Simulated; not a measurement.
Computed results, one entry a study.

```cif
data_nacr
_symmetry_space_group_name_H-M 'Fd-3m:1'
_symmetry_Int_Tables_number 227
_cell_length_a 7.2246
_cell_length_b 7.2246
_cell_length_c 7.2246
_cell_angle_alpha 90.000
_cell_angle_beta 90.000
_cell_angle_gamma 90.000
_cell_volume 377.08
loop_
_atom_site_label
_atom_site_type_symbol
_atom_site_symmetry_multiplicity
_atom_site_Wyckoff_symbol
_atom_site_fract_x
_atom_site_fract_y
_atom_site_fract_z
_atom_site_occupancy
Cr1 Cr 8 b 0.25000 0.75000 0.25000 1
Na1 Na 8 a 0.50000 0.00000 0.50000 1
_calc_subject 'NaCr: relaxing a made-up structure'
_calc_method 'DFT, PBEsol, plane-wave PAW, files of the set soft_1, scalar-relativistic, ferromagnetic start, cell and ions relaxed at zero pressure; PAW set soft_1'
_calc_program 'unnamed code'
_calc_settings 'cutoff 420 eV, 7×7×7 k-mesh, Fermi-Dirac occupations, smearing width 0.05 eV, collinear spin, PAW set soft 1, starting moments 3 3 0 0 μB'
_calc_cost '1 run, 14 s in all on 4 threads of Arm Neoverse V1, shared host (the runs of this entry)'
_calc_notes 'In doubt: warnings of the run leave room for a lower electronic state, so energies may not be the lowest and differences between runs may mislead. The run is spin-polarised, with a total moment of 9.58 μB a cell (absolute 9.61). The program’s warnings: other magnetic order. The program estimates, without running it, that another magnetic order lies lower than the one relaxed here.'
_calc_space_group_relaxed 'Fd-3m'
_calc_conventional_cell 'a = 7.225, b = 7.225, c = 7.225 Å; α = 90.0°, β = 90.0°, γ = 90.0°'
_calc_volume_per_atom '23.57 Å³ (guess 19.27)'
_calc_total_moment '9.58 μB in the cell of 4 atoms'
```

[Logs are printed without paths, hosts, clocks, repeated set-up lines and the standing remarks that a program may print on its own settings, such as how far it seeks lower states.]

[Hosts, paths, dates, database ids (printed as entryN), source tags and the programs' standing remarks are cut or masked in the printed files.]
